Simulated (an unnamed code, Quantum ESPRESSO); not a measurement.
# Mode couplings of AlZn in the L10 ordering in a second program

Aim: mode couplings and λ of AlZn in the L10 ordering by double-delta sums in Quantum ESPRESSO. The first relaxation steps of the session are not shown, so no cell shown is the starting entry, unless a step says so.

Calculated with the unnamed code and Quantum ESPRESSO 7.5; DFT PBEsol, scalar-relativistic, plane waves, PAW, in the first sound run; inputs show where later runs differ.

The structure was built from a prototype and need not be the compound's stable phase.

## Step 1: The cell after earlier relaxation steps

The structure is tetragonal, space group P4/mmm (No. 123). The conventional cell has a = 2.810 Å, b = 2.810 Å, c = 3.874 Å, α = 90.00°, β = 90.00°, γ = 90.00°. Nearest to Al lie 8 Zn at 2.77 Å and 4 Al at 2.81 Å. Nearest to Zn lie 8 Al at 2.77 Å and 4 Zn at 2.81 Å. Farther neighbours are not listed.

## Step 2: Tight relaxation

Phonons are second derivatives about the minimum, so the remaining forces must be small: the thresholds are tightened. Earlier relaxation steps are not shown.

Contents of input.yaml:

```yaml
crystal:
  lattice:
    - [2.8095630786, 0.0, 0.0]
    - [0.0, 2.8095630786, 0.0]
    - [0.0, 0.0, 3.8735970012]
  atoms:
    - { symbol: Al, position: [0.0, 0.0, 0.0] }
    - { symbol: Zn, position: [0.5, 0.5, 0.5] }
kpoints:
  mp_grid: { grid: [10, 10, 8] }
hamiltonian:
  xc: pbesol
scf:
  occupations: { method: methfessel_paxton, width: 0.2 }
output:
  forces: true
  stress: true
  eigenvalues: true
relax:
  adjacent_minimum: "off"
  f_tol: 0.001
  max_steps: 60
  cell: { stress_tol: 0.01 }
```

The run is started by

```bash
> dft run input.yaml --threads 4 --pin off --max-ram 8192MiB --backend cpu --events-out ev --progress --plain --runs-dir out
```

Numbers of over 12 decimals in the logs are rounded to 6 here.

Output:

```text
[the first part of the log is left out]
  E_xc         = -176.385564
  E_vxc        = -83.315136  (∫ρ·V_xc dr)
  E_paw        = -2241.174801  (= ΣΔE_a)
  E_vpaw       = -392.257202  (= ΣTr[D̂ρ^β])
  E_aug_tail   = -0.000357  (compensation charges beyond the density's cutoff)
  E_ewald      = -1113.283334
  E_core_change = 0.816494  (= ΣΔE_core)
  E_smearing   = -0.002216  (= −TS)
  E_closure    = -0.000000  (closes the sum)
  Σ components = -3805.390213   (vs F -3805.390213, Δ=0.00e0)
--- Forces (eV/Å), atoms counted from 1 ---
  atom   1  Al    -0.00000000    -0.00000000     0.00000000
  atom   2  Zn     0.00000000     0.00000000     0.00000000
  max |Σ_I F_I| component: 1.56e-29 eV/Å
--- Stress (GPa, compression-positive) ---
       -0.003182       0.000000       0.000000
        0.000000      -0.003182       0.000000
        0.000000       0.000000      -0.006087
  P = ⅓ Tr σ = -0.0042 GPa (-0.042 kbar)
--- Band table (eV; the first three rows and the last of 105) ---
  k-point 0: bands = ["-1.2714", "1.8232", "1.8842", "2.4435", "2.4435", "2.6113", "7.9413", "10.2601", "16.3892", "16.3892", "17.0727", "20.4971"]
  k-point 1: bands = ["-1.1124", "1.8259", "1.8829", "2.4390", "2.4390", "2.6116", "6.5367", "11.9381", "16.5541", "16.5541", "17.1283", "20.6029"]
  k-point 2: bands = ["-0.6401", "1.8324", "1.8661", "2.4283", "2.4283", "2.6122", "4.6677", "14.6291", "17.0438", "17.0438", "17.2751", "20.9095"]
  k-point 104: bands = ["1.7332", "1.9292", "1.9292", "2.5059", "2.8437", "10.2918", "10.2918", "10.2931", "10.2931", "10.6179", "11.4801", "12.2980"]
--- Relaxed structure (3 steps of the walk, 3 accepted, 1 SCFs on fresh bases) ---
  F+E_penalty+E_count = -3805.39021322 eV   max|allowed force component| = 7.987e-30 eV/Å   (the final SCF, on the basis selected at the relaxed cell)
  cell:  # Å, volume = 30.5668 Å³
    - [2.811506, 0, 0.0]
    - [0, 2.811506, 0.0]
    - [0.0, 0.0, 3.866985]
  atoms:
    - { symbol: Al, position: [0, 0, 0.0] }
    - { symbol: Zn, position: [0.5, 0.5, 0.500000] }
```

Wall time 3 s (4 threads of Arm Neoverse V1, shared host); peak memory 0.35 GiB; 10 s of CPU time.

Step by step:

```csv
step,energy less that of the first step (eV),largest force component (eV/Å),pressure (GPa),volume (Å³)
1,0.0000,0.0000,-0.04,30.58
2,0.0000,0.0000,0.00,30.57
3,0.0000,0.0000,0.00,30.57
4,0.0000,0.0000,0.00,30.57
```

The log counts 1 steps on a newly chosen plane-wave basis, not all of them marked here; energy and pressure can jump at such steps.

```csv
"conventional cell, symmetrised",before,after,change
a (Å),2.810,2.812,+0.1 %
b (Å),2.810,2.812,+0.1 %
c (Å),3.874,3.867,-0.2 %
volume (Å³/atom),15.29,15.28,-0.0 %
```

Final coordinates:

```xyz
2
Lattice="2.8115 0.0000 0.0000 0.0000 2.8115 0.0000 0.0000 0.0000 3.8670" Properties=species:S:1:pos:R:3 pbc="T T T"
Al    0.0000    0.0000    0.0000
Zn    1.4058    1.4058    1.9335
```

This step gave:

```
pressure          : -0.004151 GPa
volume per atom   : 15.28 Å³
metallic on mesh  : yes
gap on the k-mesh : 0 eV
```

The largest force is now zero by symmetry and the largest stress component 0.0061 GPa.

## Step 3: Ground state with pw.x

ph.x needs a tightly converged ground state on the same k mesh; the cell is that of the step before.

This step: DFT PBEsol, scalar-relativistic, plane waves, GBRV ultrasoft pseudopotentials (Quantum ESPRESSO 7.5).

Contents of pw.in:

```
&control
   calculation = 'scf'
   prefix = 'x'
   outdir = './tmp'
   pseudo_dir = './pseudo'
   tprnfor = .true.
   tstress = .true.
/
&system
   ibrav = 6
   celldm(1) = 5.31297647
   celldm(3) = 1.37541409
   nat = 2
   ntyp = 2
   ecutwfc = 52.0
   ecutrho = 416.0
   occupations = 'smearing'
   smearing = 'gaussian'
   degauss = 0.01469973
   nbnd = 21
/
&electrons
   conv_thr = 1.0d-11
   mixing_beta = 0.5
/
ATOMIC_SPECIES
 Al     26.9815  Al.upf
 Zn     65.3800  Zn.upf
ATOMIC_POSITIONS crystal
 Al     0.000000000   0.000000000   0.000000000
 Zn     0.500000000   0.500000000   0.500000000
K_POINTS automatic
 8 8 6 0 0 0
```

The run is started by

```bash
> OMP_NUM_THREADS=1 mpirun -n 4 pw.x -nk 4 -in pw.in > pw.x.log
```

Output:

```text
Program PWSCF v.7.5

     This program is part of the open-source Quantum ESPRESSO suite
     for quantum simulation of materials; please cite
         "P. Giannozzi et al., J. Phys.:Condens. Matter 21 395502 (2009);
         "P. Giannozzi et al., J. Phys.:Condens. Matter 29 465901 (2017);
         "P. Giannozzi et al., J. Chem. Phys. 152 154105 (2020);
     in publications or presentations arising from this work. More details at

     G-vector sticks info
     --------------------
     sticks:   dense  smooth     PW     G-vecs:    dense   smooth      PW
     Sum         941     473    145                29579    10401    1891

     Using Slab Decomposition

     bravais-lattice index     =            6
     lattice parameter (alat)  =       5.3130  a.u.
     unit-cell volume          =     206.2753 (a.u.)^3
     number of atoms/cell      =            2
     number of atomic types    =            2
     number of electrons       =        23.00
     number of Kohn-Sham states=           21
     kinetic-energy cutoff     =      52.0000  Ry
     charge density cutoff     =     416.0000  Ry
     scf convergence threshold =      1.0E-11
     mixing beta               =       0.5000
     number of iterations used =            8  plain     mixing
     Exchange-correlation= SLA  PW   PSX  PSC
                           (   1   4  10   8   0   0   0)

     celldm(1)=   5.312976  celldm(2)=   0.000000  celldm(3)=   1.375414
     celldm(4)=   0.000000  celldm(5)=   0.000000  celldm(6)=   0.000000

     crystal axes: (cart. coord. in units of alat)
               a(1) = (   1.000000   0.000000   0.000000 )
               a(2) = (   0.000000   1.000000   0.000000 )
               a(3) = (   0.000000   0.000000   1.375414 )

     reciprocal axes: (cart. coord. in units 2 pi/alat)
               b(1) = (  1.000000  0.000000  0.000000 )
               b(2) = (  0.000000  1.000000  0.000000 )
               b(3) = (  0.000000  0.000000  0.727054 )

     PseudoPot. # 1 for Al read from file:
     ./pseudo/Al.upf
     Pseudo is Ultrasoft + core correction, Zval =  3.0
     Using radial grid of  893 points,  3 beta functions with:
                l(1) =   0
                l(2) =   1
                l(3) =   2
     Q(r) pseudized with  8 coefficients,  rinner =    0.900   0.900   0.900
                                                       0.900   0.900

     PseudoPot. # 2 for Zn read from file:
     ./pseudo/Zn.upf
     Pseudo is Ultrasoft, Zval = 20.0
     Using radial grid of  943 points,  6 beta functions with:
                l(1) =   0
                l(2) =   0
                l(3) =   1
                l(4) =   1
                l(5) =   2
                l(6) =   2
     Q(r) pseudized with  8 coefficients,  rinner =    1.100   1.100   1.100
                                                       1.100   1.100

     atomic species   valence    mass     pseudopotential
     Al                3.00    26.98150     Al( 1.00)
     Zn               20.00    65.38000     Zn( 1.00)

     16 Sym. Ops., with inversion, found

   Cartesian axes

     site n.     atom                  positions (alat units)
         1        Al     tau(   1) = (   0.0000000   0.0000000   0.0000000  )
         2        Zn     tau(   2) = (   0.5000000   0.5000000   0.6877070  )

     number of k points=    60  Gaussian smearing, width (Ry)=  0.0147
                       cart. coord. in units 2pi/alat
        k(    1) = (   0.0000000   0.0000000   0.0000000), wk =   0.0052083
        k(    2) = (   0.0000000   0.0000000   0.1211756), wk =   0.0104167
        k(    3) = (   0.0000000   0.0000000   0.2423513), wk =   0.0104167
        k(    4) = (   0.0000000   0.0000000  -0.3635269), wk =   0.0052083
        k(    5) = (   0.0000000   0.1250000   0.0000000), wk =   0.0208333
        k(    6) = (   0.0000000   0.1250000   0.1211756), wk =   0.0416667
        k(    7) = (   0.0000000   0.1250000   0.2423513), wk =   0.0416667
        k(    8) = (   0.0000000   0.1250000  -0.3635269), wk =   0.0208333
        k(    9) = (   0.0000000   0.2500000   0.0000000), wk =   0.0208333
        k(   10) = (   0.0000000   0.2500000   0.1211756), wk =   0.0416667
        k(   11) = (   0.0000000   0.2500000   0.2423513), wk =   0.0416667
        k(   12) = (   0.0000000   0.2500000  -0.3635269), wk =   0.0208333
        k(   13) = (   0.0000000   0.3750000   0.0000000), wk =   0.0208333
        k(   14) = (   0.0000000   0.3750000   0.1211756), wk =   0.0416667
        k(   15) = (   0.0000000   0.3750000   0.2423513), wk =   0.0416667
        k(   16) = (   0.0000000   0.3750000  -0.3635269), wk =   0.0208333
[...]
k(   53) = (   0.3750000  -0.5000000   0.0000000), wk =   0.0208333
        k(   54) = (   0.3750000  -0.5000000   0.1211756), wk =   0.0416667
        k(   55) = (   0.3750000  -0.5000000   0.2423513), wk =   0.0416667
        k(   56) = (   0.3750000  -0.5000000  -0.3635269), wk =   0.0208333
        k(   57) = (  -0.5000000  -0.5000000   0.0000000), wk =   0.0052083
        k(   58) = (  -0.5000000  -0.5000000   0.1211756), wk =   0.0104167
        k(   59) = (  -0.5000000  -0.5000000   0.2423513), wk =   0.0104167
        k(   60) = (  -0.5000000  -0.5000000  -0.3635269), wk =   0.0052083

     Dense  grid:    29579 G-vectors     FFT dimensions: (  36,  36,  48)

     Smooth grid:    10401 G-vectors     FFT dimensions: (  25,  25,  36)

     Initial potential from superposition of free atoms

     starting charge      22.9975, renormalised to      23.0000
     Starting wfcs are   17 randomized atomic wfcs +    4 random wfcs

     Self-consistent Calculation

     iteration #  1     ecut=    52.00 Ry     beta= 0.50
     Davidson diagonalization with overlap
     ethr =  1.00E-02,  avg # of iterations =  4.7

     Threshold (ethr) on eigenvalues was too large:
     Diagonalizing with lowered threshold

     Davidson diagonalization with overlap
     ethr =  4.49E-04,  avg # of iterations =  1.3

     total energy              =    -467.85861752 Ry
     estimated scf accuracy    <       0.10297560 Ry

     iteration #  2     ecut=    52.00 Ry     beta= 0.50
     Davidson diagonalization with overlap
     ethr =  4.48E-04,  avg # of iterations =  2.1

     total energy              =    -467.88957235 Ry
     estimated scf accuracy    <       0.07707874 Ry

     iteration #  3     ecut=    52.00 Ry     beta= 0.50
     Davidson diagonalization with overlap
     ethr =  3.35E-04,  avg # of iterations =  2.0

     total energy              =    -467.90153697 Ry
[...]
-115.2346 -69.5432 -69.5382 -69.5382   2.2718   2.3003   3.0654   3.6462
     3.6462   3.7537   3.8419  18.8002  19.9615  19.9615  20.3319  20.3319
    21.0196  22.5037  23.8163  23.9698  24.7868

          k = 0.0000 0.1250 0.0000 (  1294 PWs)   bands (ev):

  -115.2345 -69.5430 -69.5396 -69.5380   0.2105   3.0866   3.1806   3.5919
     3.6839   3.8016   9.4977  11.7114  14.3328  17.8767  19.8252  23.3514
    23.9472  24.7823  27.1013  27.7426  28.2735

          k = 0.0000 0.1250 0.1212 (  1301 PWs)   bands (ev):

  -115.2345 -69.5430 -69.5396 -69.5380   0.4896   3.0887   3.1812   3.5830
     3.6763   3.8021   7.4193  14.2699  14.5986  18.1675  19.7584  21.5288
    24.1024  24.6609  26.2454  28.1169  29.8661

          k = 0.0000 0.1250 0.2424 (  1298 PWs)   bands (ev):

  -115.2345 -69.5430 -69.5396 -69.5381   1.3054   3.0655   3.1501   3.5839
     3.6610   3.8031   5.0927  15.3373  18.0589  18.6070  19.0209  20.8808
    22.3398  24.2527  25.4027  27.4411  28.5653

          k = 0.0000 0.1250-0.3635 (  1304 PWs)   bands (ev):

  -115.2345 -69.5430 -69.5397 -69.5381   2.4172   2.5596   3.1265   3.6534
     3.7529   3.8036   3.8073  16.1244  17.4227  20.1809  20.6908  20.7184
    21.9779  22.8358  24.6325  25.6507  27.5802

          k = 0.0000 0.2500 0.0000 (  1314 PWs)   bands (ev):

[...]
22.2318  27.0739  27.6582  28.2750  29.0989

          k = 0.0000 0.2500 0.1212 (  1309 PWs)   bands (ev):

[...]
23.9822  25.3620  27.4614  27.6494  28.9076

          k = 0.0000 0.2500 0.2424 (  1301 PWs)   bands (ev):

[...]
23.1821  25.1785  27.8176  28.0956  28.1047

          k = 0.0000 0.2500-0.3635 (  1286 PWs)   bands (ev):

[...]
23.0834  23.3464  25.3095  28.4152  29.0926

          k = 0.0000 0.3750 0.0000 (  1304 PWs)   bands (ev):

[...]
22.5548  24.4520  26.9913  28.4135  30.3103

          k = 0.0000 0.3750 0.1212 (  1310 PWs)   bands (ev):

[...]
22.8907  24.5869  26.9111  26.9774  29.3794

          k = 0.0000 0.3750 0.2424 (  1298 PWs)   bands (ev):

[...]
24.3438  24.5405  25.7159  26.8315  28.1262

          k = 0.0000 0.3750-0.3635 (  1296 PWs)   bands (ev):

[...]
24.0814  24.2821  25.9247  26.3751  28.4416

          k = 0.0000-0.5000 0.0000 (  1312 PWs)   bands (ev):

[...]
k = 0.0000-0.5000 0.1212 (  1312 PWs)   bands (ev):

[...]
k = 0.0000-0.5000 0.2424 (  1292 PWs)   bands (ev):

[...]
k = 0.0000-0.5000-0.3635 (  1276 PWs)   bands (ev):

[...]
k = 0.1250 0.1250 0.0000 (  1307 PWs)   bands (ev):

[...]
k = 0.1250 0.1250 0.1212 (  1304 PWs)   bands (ev):

[...]
k = 0.1250 0.1250 0.2424 (  1299 PWs)   bands (ev):

[...]
k = 0.1250 0.1250-0.3635 (  1290 PWs)   bands (ev):

[...]
k = 0.1250 0.2500 0.0000 (  1305 PWs)   bands (ev):

[...]
k = 0.1250 0.2500-0.3635 (  1290 PWs)   bands (ev):

[...]
k = 0.1250 0.3750-0.3635 (  1300 PWs)   bands (ev):

[...]
k = 0.1250-0.5000 0.0000 (  1308 PWs)   bands (ev):

[...]
k = 0.1250-0.5000 0.1212 (  1304 PWs)   bands (ev):

[...]
k = 0.1250-0.5000 0.2424 (  1302 PWs)   bands (ev):

[...]
k = 0.1250-0.5000-0.3635 (  1300 PWs)   bands (ev):

[...]
k = 0.2500 0.2500 0.1212 (  1306 PWs)   bands (ev):

[...]
k = 0.2500 0.2500 0.2424 (  1309 PWs)   bands (ev):

[...]
k = 0.2500 0.2500-0.3635 (  1308 PWs)   bands (ev):

[...]
k = 0.2500 0.3750 0.0000 (  1307 PWs)   bands (ev):

[...]
k = 0.2500 0.3750 0.1212 (  1305 PWs)   bands (ev):

[...]
k = 0.2500 0.3750 0.2424 (  1315 PWs)   bands (ev):

[...]
k = 0.2500 0.3750-0.3635 (  1316 PWs)   bands (ev):

[...]
k = 0.2500-0.5000 0.0000 (  1308 PWs)   bands (ev):

[...]
k = 0.2500-0.5000 0.1212 (  1312 PWs)   bands (ev):

[...]
k = 0.2500-0.5000 0.2424 (  1306 PWs)   bands (ev):

[...]
k = 0.2500-0.5000-0.3635 (  1320 PWs)   bands (ev):

[...]
k = 0.3750 0.3750 0.0000 (  1306 PWs)   bands (ev):

[...]
k = 0.3750 0.3750 0.1212 (  1314 PWs)   bands (ev):

[...]
k = 0.3750 0.3750 0.2424 (  1315 PWs)   bands (ev):

[...]
k = 0.3750 0.3750-0.3635 (  1312 PWs)   bands (ev):

[...]
k = 0.3750-0.5000 0.0000 (  1314 PWs)   bands (ev):

[...]
17.7317  20.8674  21.9579  23.3932  23.7796

          k = 0.3750-0.5000 0.1212 (  1310 PWs)   bands (ev):

[...]
18.9673  21.4432  21.5255  25.5755  26.1676

          k = 0.3750-0.5000 0.2424 (  1316 PWs)   bands (ev):

[...]
16.8681  24.7304  25.0533  28.7629  29.7427

          k = 0.3750-0.5000-0.3635 (  1316 PWs)   bands (ev):

[...]
15.4892  27.9128  28.8170  29.4046  29.5123

          k =-0.5000-0.5000 0.0000 (  1296 PWs)   bands (ev):

  -115.2335 -69.5471 -69.5471 -69.5415   2.8853   3.3291   3.3291   3.5378
     4.0675   8.6507   8.6507  10.4658  11.2625  17.4108  18.3813  18.3813
    18.8737  19.4554  19.4554  22.1152  22.5649

          k =-0.5000-0.5000 0.1212 (  1312 PWs)   bands (ev):

  -115.2335 -69.5472 -69.5472 -69.5416   2.9037   3.2835   3.2835   3.5874
     4.0676   8.9962   8.9962  10.6589  11.4526  15.9533  15.9533  16.3888
    17.0049  22.3280  22.3280  24.0282  24.5326

          k =-0.5000-0.5000 0.2424 (  1312 PWs)   bands (ev):

  -115.2335 -69.5472 -69.5472 -69.5416   2.9408   3.1981   3.1981   3.6883
     4.0678   9.9788   9.9788  11.2430  12.0177  13.5075  13.5075  14.7290
    14.7337  26.0547  26.0547  27.0157  28.3780

          k =-0.5000-0.5000-0.3635 (  1328 PWs)   bands (ev):

  -115.2335 -69.5472 -69.5472 -69.5417   2.9595   3.1580   3.1580   3.7396
     4.0679  11.4835  11.4835  11.5242  11.5242  11.8557  12.6473  13.5095
    13.6875  29.0503  29.0503  30.5395  30.6126

     the Fermi energy is    11.0969 ev

!    total energy              =    -467.90166910 Ry
     estimated scf accuracy    <          7.3E-14 Ry
     smearing contrib. (-TS)   =      -0.00108561 Ry
     internal energy E=F+TS    =    -467.90058349 Ry

     The total energy is F=E-TS. E is the sum of the following terms:
     one-electron contribution =    -442.99058523 Ry
     hartree contribution      =     228.71677012 Ry
     xc contribution           =     -45.99106101 Ry
     ewald contribution        =    -207.63570737 Ry

     convergence has been achieved in  10 iterations

     Forces acting on atoms (cartesian axes, Ry/au):

     atom    1 type  1   force =     0.00000000    0.00000000    0.00000000
     atom    2 type  2   force =     0.00000000    0.00000000    0.00000000

     Total force =     0.000000     Total SCF correction =     0.000000

     Computing stress (Cartesian axis) and pressure

          total   stress  (Ry/bohr**3)                   (kbar)     P=       -1.73
  -0.00012950   0.00000000   0.00000000          -19.05        0.00        0.00
   0.00000000  -0.00012950   0.00000000            0.00      -19.05        0.00
   0.00000000   0.00000000   0.00022370            0.00        0.00       32.91

     Writing all to output data dir ./tmp/x.save/ :
     XML data file, charge density, pseudopotentials, collected wavefunctions

   JOB DONE.
```

This step gave:

```yaml
pressure: -0.1730 GPa
```

With these potentials, mesh and smearing the cell is at -0.17 GPa.

(Continued in part 2 of 5.)

[Logs are printed without paths, hosts, clocks, repeated set-up lines and the standing remarks that a program may print on its own settings, such as how far it seeks lower states.]

[Hosts, paths, dates, database ids (printed as entryN), source tags and the programs' standing remarks are cut or masked in the printed files.]
